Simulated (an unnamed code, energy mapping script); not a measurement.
# GdSe in the rock-salt structure: exchange couplings from total energies

Wanted: the magnetic order of GdSe in the rock-salt structure, its couplings and an estimate of its ordering temperature, by LDA+U (7.2 eV).

Calculated with the unnamed code; LDA with U = 7.2 eV on Gd f, atomic projectors, cutoff 650 eV, atomic projectors; plane waves, collinear spin, no spin–orbit coupling.

Report form: the programs' logs are mostly left out.

**1. Set-up**

The structure is cubic, space group Fm-3m (No. 225). The conventional cell has a = 5.846 Å, b = 5.846 Å, c = 5.846 Å, α = 90.00°, β = 90.00°, γ = 90.00°. Gd has 6 Se at 2.92 Å nearest. Se has 6 Gd at 2.92 Å nearest. rocksalt prototype, lattice guessed from radii. Farther neighbours and most contacts between anions are not listed.

This cell was built for the study (rocksalt prototype, lattice guessed from radii), not taken from an experiment; the compound need not form in this structure.

The cell was relaxed beforehand in the unnamed code under PBE with U = 6 eV on Gd f, ortho-atomic projectors, from parallel moments.

The U corrects the self-interaction that lets semilocal functionals spread d and f electrons too far. Its value here is typed, not computed. Settings are also changed on purpose: cutoff 650 eV, atomic projectors.

**2. A run to fix the orbital filling**

A corrected shell can settle in several orbital fillings. One parallel run, with an occupation width a fifth wider than the orders use, therefore is to supply the occupation matrices. All orders start from them.

Input file input.yaml:

```yaml
crystal:
  lattice:
    - [0.0, 2.923153788, 2.923153788]
    - [2.923153788, 0.0, 2.923153788]
    - [2.923153788, 2.923153788, 0.0]
  atoms:
    - { symbol: Gd, position: [0.0, 0.0, 0.0], spin: 7.0 }
    - { symbol: Se, position: [0.5, 0.5, 0.5] }
magnetization:
  spin_polarized: true
kpoints:
  mp_grid: { grid: [11, 11, 11] }
hamiltonian:
  xc: lda
  hubbard: { sites: [{ species: Gd, l: f, u_eff: 7.2 }], projectors: atomic }
scf:
  occupations: { method: fermi_dirac, width: 0.06 }
output:
  eigenvalues: true
basis:
  ecutwfc: 650.0
```

The run is started by

```
> dft run input.yaml --threads 4 --pin off --max-ram 8192MiB --backend cpu --events-out ev --progress --plain --runs-dir out
```

Elapsed: 6.6 s, on 4 threads of Arm Neoverse V2, shared host; peak memory 0.61 GiB.

Numbers from this step:

* final state: ferromagnetic
* electrons in the corrected shells: 7.026 e
* largest moment: 7.107 μB

**3. Order 1: parallel, cell A of 4 atoms**

The parallel order is the zero of energy for this cell and mesh.

Input file input.yaml:

```yaml
crystal:
  lattice:
    - [0.0, -2.923153788, -2.923153788]
    - [0.0, 2.923153788, -2.923153788]
    - [5.846307576, 0.0, 0.0]
  atoms:
    - { symbol: Gd, position: [0.5, 0.5, 0.5], spin: 7.0 }
    - { symbol: Gd, position: [0.0, 0.0, 0.0], spin: 7.0 }
    - { symbol: Se, position: [0.5, 0.5, 0.0] }
    - { symbol: Se, position: [0.0, 0.0, 0.5] }
magnetization:
  spin_polarized: true
kpoints:
  mp_grid: { grid: [9, 9, 6] }
hamiltonian:
  xc: lda
  hubbard:
    sites:
      - { species: Gd, l: f, u_eff: 7.2 }
      - { site: 0, l: f, u_eff: 7.2, starting_ns: [{ spin: up, occupation_matrix: gd1_major }, { spin: down, occupation_matrix: gd1_minor }] }
      - { site: 1, l: f, u_eff: 7.2, starting_ns: [{ spin: up, occupation_matrix: gd1_major }, { spin: down, occupation_matrix: gd1_minor }] }
    projectors: atomic
    occupation_matrices:
      gd1_major:
        matrix:
          - [0.999, 0.0, 0.0, 0.0, 0.0, 0.0, 0.0]
          - [0.0, 0.999, 0.0, 0.0, 0.0, 0.0, 0.0]
          - [0.0, 0.0, 0.999, 0.0, 0.0, 0.0, 0.0]
          - [0.0, 0.0, 0.0, 0.999, 0.0, 0.0, 0.0]
          - [0.0, 0.0, 0.0, 0.0, 0.999, 0.0, 0.0]
          - [0.0, 0.0, 0.0, 0.0, 0.0, 0.999, 0.0]
          - [0.0, 0.0, 0.0, 0.0, 0.0, 0.0, 0.999]
      gd1_minor:
        matrix:
          - [0.007, 0.0, 0.0, 0.0, 0.0, 0.0, 0.0]
          - [0.0, 0.005, 0.0, 0.0, 0.0, -0.002, 0.0]
          - [0.0, 0.0, 0.005, 0.0, 0.0, 0.0, 0.002]
          - [0.0, 0.0, 0.0, 0.003, 0.0, 0.0, 0.0]
          - [0.0, 0.0, 0.0, 0.0, 0.001, 0.0, 0.0]
          - [0.0, -0.002, 0.0, 0.0, 0.0, 0.006, 0.0]
          - [0.0, 0.0, 0.002, 0.0, 0.0, 0.0, 0.006]
scf:
  occupations: { method: fermi_dirac, width: 0.05 }
output:
  eigenvalues: true
basis:
  ecutwfc: 650.0
```

The job ended after 33 s (4 threads; peak memory 1.7 GiB).

Spin moment in the sphere by atom:

```tsv
atom	spin moment in the sphere (μB)
Gd1	7.09
Gd2	7.09
Se3	-0.04
Se4	-0.04
```

The run ends ferromagnetic.

**4. Run 2 (compensated +−; cell A, 4 atoms)**

This order reverses 8 of the 12 neighbours at 4.13 Å, 0 of the 6 neighbours at 5.85 Å and 16 of the 24 neighbours at 7.16 Å, counted for an average magnetic atom.

Changes to input.yaml since step 3:

```diff
@@ -7,3 +7,3 @@
     - { symbol: Gd, position: [0.5, 0.5, 0.5], spin: 7.0 }
-    - { symbol: Gd, position: [0.0, 0.0, 0.0], spin: 7.0 }
+    - { symbol: Gd, position: [0.0, 0.0, 0.0], spin: -7.0 }
     - { symbol: Se, position: [0.5, 0.5, 0.0] }
@@ -20,3 +20,3 @@
       - { site: 0, l: f, u_eff: 7.2, starting_ns: [{ spin: up, occupation_matrix: gd1_major }, { spin: down, occupation_matrix: gd1_minor }] }
-      - { site: 1, l: f, u_eff: 7.2, starting_ns: [{ spin: up, occupation_matrix: gd1_major }, { spin: down, occupation_matrix: gd1_minor }] }
+      - { site: 1, l: f, u_eff: 7.2, starting_ns: [{ spin: up, occupation_matrix: gd1_minor }, { spin: down, occupation_matrix: gd1_major }] }
     projectors: atomic
```

Elapsed: 18 s, on 4 threads; peak memory 1.6 GiB; 68 s of CPU time.

Spin moment in the sphere by atom:

```tsv
atom	spin moment in the sphere (μB)
Gd1	7.09
Gd2	-7.09
Se3	0.01
Se4	-0.01
```

The run ends antiferromagnetic, 1.74 meV a magnetic atom below the parallel order of its cell (energies taken at zero occupation width, not the printed F).

**5. Order 3: parallel, cell B of 4 atoms**

The parallel order again, as the reference for this cell.

This run holds the same structure in another cell (c 5.846 → 7.160 Å, α 90.0 → 73.2°, β 90.0 → 73.2°, γ 90.0 → 60.0°).

Changes to input.yaml since step 4:

```diff
@@ -3,9 +3,9 @@
     - [0.0, -2.923153788, -2.923153788]
-    - [0.0, 2.923153788, -2.923153788]
-    - [5.846307576, 0.0, 0.0]
+    - [-2.923153788, 0.0, -2.923153788]
+    - [2.923153788, 2.923153788, -5.846307576]
   atoms:
     - { symbol: Gd, position: [0.5, 0.5, 0.5], spin: 7.0 }
-    - { symbol: Gd, position: [0.0, 0.0, 0.0], spin: -7.0 }
-    - { symbol: Se, position: [0.5, 0.5, 0.0] }
-    - { symbol: Se, position: [0.0, 0.0, 0.5] }
+    - { symbol: Gd, position: [0.0, 0.0, 0.0], spin: 7.0 }
+    - { symbol: Se, position: [0.75, 0.75, 0.75] }
+    - { symbol: Se, position: [0.25, 0.25, 0.25] }
 magnetization:
@@ -13,3 +13,3 @@
 kpoints:
-  mp_grid: { grid: [9, 9, 6] }
+  mp_grid: { grid: [10, 10, 10] }
 hamiltonian:
@@ -20,3 +20,3 @@
       - { site: 0, l: f, u_eff: 7.2, starting_ns: [{ spin: up, occupation_matrix: gd1_major }, { spin: down, occupation_matrix: gd1_minor }] }
-      - { site: 1, l: f, u_eff: 7.2, starting_ns: [{ spin: up, occupation_matrix: gd1_minor }, { spin: down, occupation_matrix: gd1_major }] }
+      - { site: 1, l: f, u_eff: 7.2, starting_ns: [{ spin: up, occupation_matrix: gd1_major }, { spin: down, occupation_matrix: gd1_minor }] }
     projectors: atomic
```

Run time: 78 s. Hardware: 4 threads; peak memory 3.8 GiB; 5 min of CPU time.

The run ends ferromagnetic. For each magnetic atom its energy differs from the parallel run of the first cell by 0.74 meV, an error that one common reference would have brought in.

**6. Run 4 (compensated +−; cell B, 4 atoms)**

This order reverses 6 of the 12 neighbours at 4.13 Å, 6 of the 6 neighbours at 5.85 Å and 12 of the 24 neighbours at 7.16 Å, counted for an average magnetic atom.

Changes to input.yaml since step 5:

```diff
@@ -7,3 +7,3 @@
     - { symbol: Gd, position: [0.5, 0.5, 0.5], spin: 7.0 }
-    - { symbol: Gd, position: [0.0, 0.0, 0.0], spin: 7.0 }
+    - { symbol: Gd, position: [0.0, 0.0, 0.0], spin: -7.0 }
     - { symbol: Se, position: [0.75, 0.75, 0.75] }
@@ -20,3 +20,3 @@
       - { site: 0, l: f, u_eff: 7.2, starting_ns: [{ spin: up, occupation_matrix: gd1_major }, { spin: down, occupation_matrix: gd1_minor }] }
-      - { site: 1, l: f, u_eff: 7.2, starting_ns: [{ spin: up, occupation_matrix: gd1_major }, { spin: down, occupation_matrix: gd1_minor }] }
+      - { site: 1, l: f, u_eff: 7.2, starting_ns: [{ spin: up, occupation_matrix: gd1_minor }, { spin: down, occupation_matrix: gd1_major }] }
     projectors: atomic
```

Wall time 48 s (4 threads); peak memory 3.6 GiB; 3.1 min of CPU time.

The run ends antiferromagnetic, 16.13 meV a magnetic atom below the parallel order of its cell (energies taken at zero occupation width, not the printed F).

**7. Parallel start in cell C (6 atoms)**

Changes to input.yaml since step 6:

```diff
@@ -2,10 +2,12 @@
   lattice:
-    - [0.0, -2.923153788, -2.923153788]
+    - [0.0, 2.923153788, 2.923153788]
     - [-2.923153788, 0.0, -2.923153788]
-    - [2.923153788, 2.923153788, -5.846307576]
+    - [-5.846307576, -5.846307576, 5.846307576]
   atoms:
-    - { symbol: Gd, position: [0.5, 0.5, 0.5], spin: 7.0 }
-    - { symbol: Gd, position: [0.0, 0.0, 0.0], spin: -7.0 }
-    - { symbol: Se, position: [0.75, 0.75, 0.75] }
-    - { symbol: Se, position: [0.25, 0.25, 0.25] }
+    - { symbol: Gd, position: [0.0, 0.0, 0.0], spin: 7.0 }
+    - { symbol: Gd, position: [0.333333333, 0.666666667, 0.666666667], spin: 7.0 }
+    - { symbol: Gd, position: [0.666666667, 0.333333333, 0.333333333], spin: 7.0 }
+    - { symbol: Se, position: [0.666666667, 0.333333333, 0.833333333] }
+    - { symbol: Se, position: [0.0, 0.0, 0.5] }
+    - { symbol: Se, position: [0.333333333, 0.666666667, 0.166666667] }
 magnetization:
@@ -13,3 +15,3 @@
 kpoints:
-  mp_grid: { grid: [10, 10, 10] }
+  mp_grid: { grid: [10, 10, 4] }
 hamiltonian:
@@ -20,3 +22,4 @@
       - { site: 0, l: f, u_eff: 7.2, starting_ns: [{ spin: up, occupation_matrix: gd1_major }, { spin: down, occupation_matrix: gd1_minor }] }
-      - { site: 1, l: f, u_eff: 7.2, starting_ns: [{ spin: up, occupation_matrix: gd1_minor }, { spin: down, occupation_matrix: gd1_major }] }
+      - { site: 1, l: f, u_eff: 7.2, starting_ns: [{ spin: up, occupation_matrix: gd1_major }, { spin: down, occupation_matrix: gd1_minor }] }
+      - { site: 2, l: f, u_eff: 7.2, starting_ns: [{ spin: up, occupation_matrix: gd1_major }, { spin: down, occupation_matrix: gd1_minor }] }
     projectors: atomic
```

The job ended after 82 s (4 threads; peak memory 3.7 GiB).

The run ends ferromagnetic. For each magnetic atom its energy differs from the parallel run of the first cell by 0.07 meV, an error that one common reference would have brought in.

**8. Order 6: uncompensated ++−, cell C of 6 atoms**

This order reverses 4 of the 12 neighbours at 4.13 Å, 4 of the 6 neighbours at 5.85 Å and 12 of the 24 neighbours at 7.16 Å, counted for an average magnetic atom.

Changes to input.yaml since step 7:

```diff
@@ -8,3 +8,3 @@
     - { symbol: Gd, position: [0.333333333, 0.666666667, 0.666666667], spin: 7.0 }
-    - { symbol: Gd, position: [0.666666667, 0.333333333, 0.333333333], spin: 7.0 }
+    - { symbol: Gd, position: [0.666666667, 0.333333333, 0.333333333], spin: -7.0 }
     - { symbol: Se, position: [0.666666667, 0.333333333, 0.833333333] }
@@ -23,3 +23,3 @@
       - { site: 1, l: f, u_eff: 7.2, starting_ns: [{ spin: up, occupation_matrix: gd1_major }, { spin: down, occupation_matrix: gd1_minor }] }
-      - { site: 2, l: f, u_eff: 7.2, starting_ns: [{ spin: up, occupation_matrix: gd1_major }, { spin: down, occupation_matrix: gd1_minor }] }
+      - { site: 2, l: f, u_eff: 7.2, starting_ns: [{ spin: up, occupation_matrix: gd1_minor }, { spin: down, occupation_matrix: gd1_major }] }
     projectors: atomic
```

Elapsed: 93 s, on 4 threads; peak memory 3.8 GiB.

The run ends ferrimagnetic, 5.01 meV a magnetic atom below the parallel order of its cell (energies taken at zero occupation width, not the printed F).

**9. Order 7: parallel, cell D of 6 atoms**

A new cell needs its own zero of energy.

This run holds the same structure in another cell (b 4.134 → 5.846 Å, c 10.126 → 7.160 Å, α 90.0 → 114.1°, β 90.0 → 106.8°, γ 120.0 → 90.0°).

Input file input.yaml:

```yaml
crystal:
  lattice:
    - [0.0, -2.923153788, -2.923153788]
    - [-5.846307576, 0.0, 0.0]
    - [2.923153788, 5.846307576, -2.923153788]
  atoms:
    - { symbol: Gd, position: [0.666666667, 0.666666667, 0.333333333], spin: 7.0 }
    - { symbol: Gd, position: [0.333333333, 0.333333333, 0.666666667], spin: 7.0 }
    - { symbol: Gd, position: [0.0, 0.0, 0.0], spin: 7.0 }
    - { symbol: Se, position: [0.666666667, 0.166666667, 0.333333333] }
    - { symbol: Se, position: [0.333333333, 0.833333333, 0.666666667] }
    - { symbol: Se, position: [0.0, 0.5, 0.0] }
magnetization:
  spin_polarized: true
kpoints:
  mp_grid: { grid: [9, 9, 9] }
hamiltonian:
  xc: lda
  hubbard:
    sites:
      - { species: Gd, l: f, u_eff: 7.2 }
      - { site: 0, l: f, u_eff: 7.2, starting_ns: [{ spin: up, occupation_matrix: gd1_major }, { spin: down, occupation_matrix: gd1_minor }] }
      - { site: 1, l: f, u_eff: 7.2, starting_ns: [{ spin: up, occupation_matrix: gd1_major }, { spin: down, occupation_matrix: gd1_minor }] }
      - { site: 2, l: f, u_eff: 7.2, starting_ns: [{ spin: up, occupation_matrix: gd1_major }, { spin: down, occupation_matrix: gd1_minor }] }
    projectors: atomic
    occupation_matrices:
      gd1_major:
        matrix:
          - [0.999, 0.0, 0.0, 0.0, 0.0, 0.0, 0.0]
          - [0.0, 0.999, 0.0, 0.0, 0.0, 0.0, 0.0]
          - [0.0, 0.0, 0.999, 0.0, 0.0, 0.0, 0.0]
          - [0.0, 0.0, 0.0, 0.999, 0.0, 0.0, 0.0]
          - [0.0, 0.0, 0.0, 0.0, 0.999, 0.0, 0.0]
          - [0.0, 0.0, 0.0, 0.0, 0.0, 0.999, 0.0]
          - [0.0, 0.0, 0.0, 0.0, 0.0, 0.0, 0.999]
      gd1_minor:
        matrix:
          - [0.007, 0.0, 0.0, 0.0, 0.0, 0.0, 0.0]
          - [0.0, 0.005, 0.0, 0.0, 0.0, -0.002, 0.0]
          - [0.0, 0.0, 0.005, 0.0, 0.0, 0.0, 0.002]
          - [0.0, 0.0, 0.0, 0.003, 0.0, 0.0, 0.0]
          - [0.0, 0.0, 0.0, 0.0, 0.001, 0.0, 0.0]
          - [0.0, -0.002, 0.0, 0.0, 0.0, 0.006, 0.0]
          - [0.0, 0.0, 0.002, 0.0, 0.0, 0.0, 0.006]
scf:
  occupations: { method: fermi_dirac, width: 0.05 }
output:
  eigenvalues: true
basis:
  ecutwfc: 650.0
```

Wall time 2.6 min (4 threads); peak memory 5.9 GiB.

The run ends ferromagnetic. For each magnetic atom its energy differs from the parallel run of the first cell by -1.07 meV, an error that one common reference would have brought in.

**10. Order 8: uncompensated ++−, cell D of 6 atoms**

This order reverses 6.67 of the 12 neighbours at 4.13 Å, 2.67 of the 6 neighbours at 5.85 Å and 8 of the 24 neighbours at 7.16 Å, counted for an average magnetic atom.

Changes to input.yaml since step 9:

```diff
@@ -8,3 +8,3 @@
     - { symbol: Gd, position: [0.333333333, 0.333333333, 0.666666667], spin: 7.0 }
-    - { symbol: Gd, position: [0.0, 0.0, 0.0], spin: 7.0 }
+    - { symbol: Gd, position: [0.0, 0.0, 0.0], spin: -7.0 }
     - { symbol: Se, position: [0.666666667, 0.166666667, 0.333333333] }
@@ -23,3 +23,3 @@
       - { site: 1, l: f, u_eff: 7.2, starting_ns: [{ spin: up, occupation_matrix: gd1_major }, { spin: down, occupation_matrix: gd1_minor }] }
-      - { site: 2, l: f, u_eff: 7.2, starting_ns: [{ spin: up, occupation_matrix: gd1_major }, { spin: down, occupation_matrix: gd1_minor }] }
+      - { site: 2, l: f, u_eff: 7.2, starting_ns: [{ spin: up, occupation_matrix: gd1_minor }, { spin: down, occupation_matrix: gd1_major }] }
     projectors: atomic
```

It took 2.8 min on 4 threads; peak memory 6.1 GiB; 11 min of CPU time.

The run ends ferrimagnetic, 8.03 meV a magnetic atom below the parallel order of its cell (energies taken at zero occupation width, not the printed F).

(Part 1 of 2 ends here.)

[Logs and program files are shortened in this print: banners, set-up blocks, solver, clock and traceback lines can be left out without a mark of their own.]

[Logs are printed without paths, hosts, clocks, repeated set-up lines and the standing remarks that a program may print on its own settings, such as how far it seeks lower states.]

[Hosts, paths, dates, database ids (printed as entryN), source tags and the programs' standing remarks are cut or masked in the printed files.]

[Where a cell is said to come from a database of computed structures, the database is the Materials Project.]
